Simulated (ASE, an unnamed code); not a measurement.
# A ladder of settings on twisted Zr2CO2 MXene bilayer, 21.79° (70 atoms), part 3 of 3

Aim: see how far forces, energy and gap of twisted Zr2CO2 MXene bilayer, 21.79° (70 atoms) move when the settings change, and what each change costs. A setting counts as converged where the r.m.s. difference of forces stays under 1 % of the r.m.s. force.

unnamed code; Kohn-Sham DFT, PBE+D4, PAW (set soft_2), plane waves.

The cell: 14 C, 28 Zr and 28 O. Only the Γ point is sampled, in a cell whose shortest periodic width is 8 Å.

So far. Step 6 (Functional r2SCAN+D4 (500 eV)): Forces differ from the reference by 115 meV/Å r.m.s., 47 % of their size; the gap by +0.30 eV. It took 34 s and 10 cycles; the reference's time can't be set against it, since the two runs asked for unlike analyses. Step 7 (With scf.eigensolver.kind = "davidson"): Forces differ from the reference by 0.013 meV/Å r.m.s., 0.0051 % of their size, well within a tolerance of 1 %.

## Step 9: What the reference run shows (continued)

Valence density in the ca plane at fractional y = 0.046, with atoms of Zr and O within 0.2 Å of it. It is the smooth field of the valence electrons, not physical close to the nuclei.

Ten steps, logarithmic in the rise over the least value, from '0' (0.0 e/Å³) to '9' (6.4 e/Å³), each cell a mean:
```
00000000000000000000112234565432221100001122
00000000000000000001223334444333332110012333
00000000000000000012344433333345443210125665
00000000000000000013555432223467643210147997
00000000000000000013565432233577642100148997
00000000000000000013454323334566532100136886
00000000000000000012333233454444321100024555
00000000000000000001122234555433222100012346
00000000000000000000122344555432232110001358
00000000000000000001223344444333333210001368
00000000000000000012444433333345543210001368
00000000000000000024675432223578753100012346
00000000000000000136897432223689863100012333
00000000000000000135887432224688863100012333
00000000000000000024665432223577753100001222
00000000000000000012345654322345554310001123
00000000000000000001257886422234677531001134
00000000000000000001368888522235899741001246
00000000000000000001268888522235899741012346
00000000000000000001247886432224677531012345
00000000000000000001124554444333444310012333
00000000000000000000112334555432222100001222
00000000000000000000112235666532211000000112
00000000000000000000111235676532211000000112
```
Columns run along c (16.0 Å, from fractional 0.02 to 0.59 of the cell), rows up along a (8.8 Å). Atoms in or near the plane, at fractional coordinates: Zr at (0.32, 0.24), O at (0.45, 0.24), O at (0.55, 0.81).

Mean Löwdin charges: C -0.90, O -0.63, Zr +1.16 e (they miss 0.40 % of the electrons, so they add up to more than the cell's charge). The largest share in the top eV of filled states is C p (58 % of the projected weight), and in the lowest eV of empty states Zr d (79 % of the projected weight). The potential stands 5.53 eV above the highest filled level over the upper face and 5.60 eV under the lower one, a reading of the ionisation potential at this level on the run's k-points, but a rough one: there is no dipole correction, and the values are taken inside the vacuum, not at the faces.

## Step 10: Structure statistics

These statistics describe the geometry on which the runs were made.

Normalised to the volume that the atoms fill. g(r), total and by pair (bins of 0.2 Å):

```tsv
r (Å)	total	O-O	O-Zr	O-C	Zr-Zr	Zr-C	C-C
2.00	0.07	0.00	0.22	0.00	0.00	0.00	0.00
2.20	2.77	0.00	8.65	0.00	0.00	0.00	0.00
2.40	2.31	0.00	0.00	0.00	0.00	14.50	0.00
2.60	0.00	0.00	0.00	0.00	0.00	0.00	0.00
2.80	0.02	0.12	0.00	0.00	0.00	0.00	0.00
3.00	1.44	0.00	0.00	8.98	0.00	0.00	0.00
3.20	0.76	2.25	0.00	0.00	1.77	0.00	2.85
3.40	2.82	5.60	0.00	0.00	9.10	0.00	11.70
3.60	0.38	0.43	0.96	0.00	0.00	0.00	0.00
3.80	0.10	0.39	0.13	0.00	0.00	0.00	0.00
4.00	1.64	0.00	2.71	0.00	0.00	4.79	0.00
4.20	0.11	0.00	0.32	0.00	0.00	0.06	0.00
4.40	0.78	0.59	0.13	4.02	0.00	0.00	0.00
4.60	0.21	0.00	0.27	0.00	0.79	0.00	0.00
4.80	0.26	0.25	0.14	0.00	1.06	0.00	0.00
5.00	1.41	1.62	3.50	0.00	0.23	0.00	0.00
5.20	2.04	0.21	3.13	0.21	0.21	5.85	0.00
5.40	0.19	0.40	0.19	0.20	0.20	0.00	0.00
5.60	0.96	0.03	0.18	5.55	0.03	0.00	0.12
5.80	1.54	2.58	0.17	0.34	5.17	0.00	4.75
6.00	0.29	1.12	0.08	0.37	0.16	0.00	0.00
6.20	0.12	0.30	0.08	0.10	0.00	0.22	0.00
6.40	0.30	0.28	0.34	0.42	0.14	0.35	0.00
6.60	0.88	1.83	0.08	0.26	2.09	0.26	3.65
6.80	0.99	1.80	1.93	0.25	0.00	0.29	0.00
7.00	1.25	0.04	2.06	0.23	0.12	3.33	0.00
7.20	0.71	0.33	0.11	3.32	0.22	0.33	0.00
7.40	0.47	0.00	0.41	0.25	1.66	0.21	0.00
```

Bonds by pair of elements; cutoffs follow the first minimum of g(r), held within bounds set by covalent radii, and pairs that aren't listed don't count as bonded:

```tsv
pair A-B	cutoff (Å)	bonds	mean length (Å)	spread (Å)	shortest (Å)	B about A	A about B
O-Zr	2.82	84	2.12	0.015	2.09	3	3
Zr-C	2.81	84	2.35	0.014	2.32	3	6
```

How many atoms have how many bonded neighbours:

```tsv
element	mean	3	6
C	6	0	14
O	3	28	0
Zr	6	0	28
```

First main peaks of g(r), for some of the pairs, lie near 3.30 Å (O-O), 2.13 Å (O-Zr), 2.99 Å (O-C), 3.32 Å (Zr-Zr), 2.35 Å (Zr-C) and 3.32 Å (C-C). Counting bonds as in the table, all C atoms have 6, all O atoms have 3 and all Zr atoms have 6 bonded neighbours.

Local excerpt of 8 atoms (numbers count through the whole input) about Zr63, which bears the longest force; x, y, z are measured from there.

```tsv
atom	x	y	z	distance (Å)	bonds	Löwdin charge (e)	Fx	Fy	Fz (eV/Å)
Zr63	0.00	0.00	0.00	0.00	6	1.16	-0.22	-0.31	-0.87
O65	-0.66	1.80	-0.95	2.13	3	-0.63	0.27	0.05	0.14
O70	1.87	-0.37	-0.96	2.14	3	-0.64	-0.01	0.01	0.23
O60	-1.26	-1.46	-0.95	2.15	3	-0.64	-0.12	0.13	0.38
C36	1.25	1.43	1.35	2.32	6	-0.90	0.00	0.19	0.03
C66	0.61	-1.82	1.35	2.35	6	-0.90	0.12	0.14	0.07
C61	-1.89	0.35	1.36	2.35	6	-0.90	0.08	0.04	0.00
Zr43	0.61	3.22	-0.01	3.28	6	1.16	0.07	0.31	-0.76
```

The column of bonds counts only the pairs O-Zr within 2.82 Å, Zr-C within 2.81 Å; other neighbours, such as metal atoms beside each other in a compound, aren't counted, and periodic images can show an atom twice.

## Step 11: Outcome

```
free energy per atom                             : -1952.0945 eV/atom
r.m.s. force component                           : 0.246 eV/Å
gap (highest filled to lowest empty level) : 1.52 eV
potential in mid-vacuum, over the Fermi level    : 5.561 eV
wall time of the 6 DFT runs                      : 2.1 min
```

What this shows: Tightening the reference moves its forces by 1.1 % with cutting off the images along the normal and 3.0e-4 % with the preset high at the same cutoff, so it isn't converged in the treatment of images. No finished run tests a higher cutoff or a denser k-mesh on its own, so convergence there is open. Of the other numerical variants, scf.eigensolver.kind = "davidson" (0.0051 %) stays within 1 % of the reference. Accuracy high had no effect here: forces stay within 0.002 meV/Å and the energy within 0.002 meV/atom. Among the changes of functional, dispersion, potentials or spin set against this reference, functional r2SCAN+D4 (500 eV) moves the forces most, by 115 meV/Å r.m.s. (47 %).

In the run with isolated slab (cell lengthened by the program): the potential stands 5.47 eV above the highest filled level over the upper face and 5.63 eV under the lower one, a reading of the ionisation potential at this level on the run's k-points; the difference is the slab's dipole. In the reference run: between filled and empty levels lie 1.52 eV at Γ alone; the mesh holds the band edges only if they fold onto it, so the gap at this level can be narrower or closed, while semilocal functionals tend to narrow gaps against experiment. The potential stands 5.53 eV above the highest filled level over the upper face and 5.60 eV under the lower one, a reading of the ionisation potential at this level on the run's k-points, but a rough one: there is no dipole correction, and the values are taken inside the vacuum, not at the faces. Counting bonds as in the table, all C atoms have 6, all O atoms have 3 and all Zr atoms have 6 bonded neighbours.

Caveats: The geometry was built by rule, was displaced at random and isn't relaxed at this level: its force components are 0.25 eV/Å r.m.s.

Wall times in the study that this comes from, which may hold more runs than are used here (Zr2CO2, 70 atoms), on shared hosts:

| program | run | level | k-mesh | cutoff | hardware | runs | wall time |
| --- | --- | --- | --- | --- | --- | --- | --- |
| ASE | building the cell | – | – | – | 1 thread of Intel Xeon at 2.80GHz (Skylake/Cascade Lake) | 1 | 0.97 s |
| unnamed code | SCF and DOS | PBE+D4 | 1×1×1 | 420 eV | 4 threads of Intel Xeon Platinum 8559C (Emerald Rapids) | 4 | 13 to 29 s each |
| unnamed code | SCF and DOS | PBE+D3(BJ) | 1×1×1 | 420 eV | 4 threads of Intel Xeon Platinum 8559C (Emerald Rapids) | 1 | 13 s |
| unnamed code | SCF and DOS | r2SCAN+D4 | 1×1×1 | 500 eV | 4 threads of Intel Xeon Platinum 8559C (Emerald Rapids) | 1 | 34 s |

[Logs are printed without paths, hosts, clocks, repeated set-up lines and the standing remarks that a program may print on its own settings, such as how far it seeks lower states.]

[Hosts, paths, dates, database ids (printed as entryN), source tags and the programs' standing remarks are cut or masked in the printed files.]
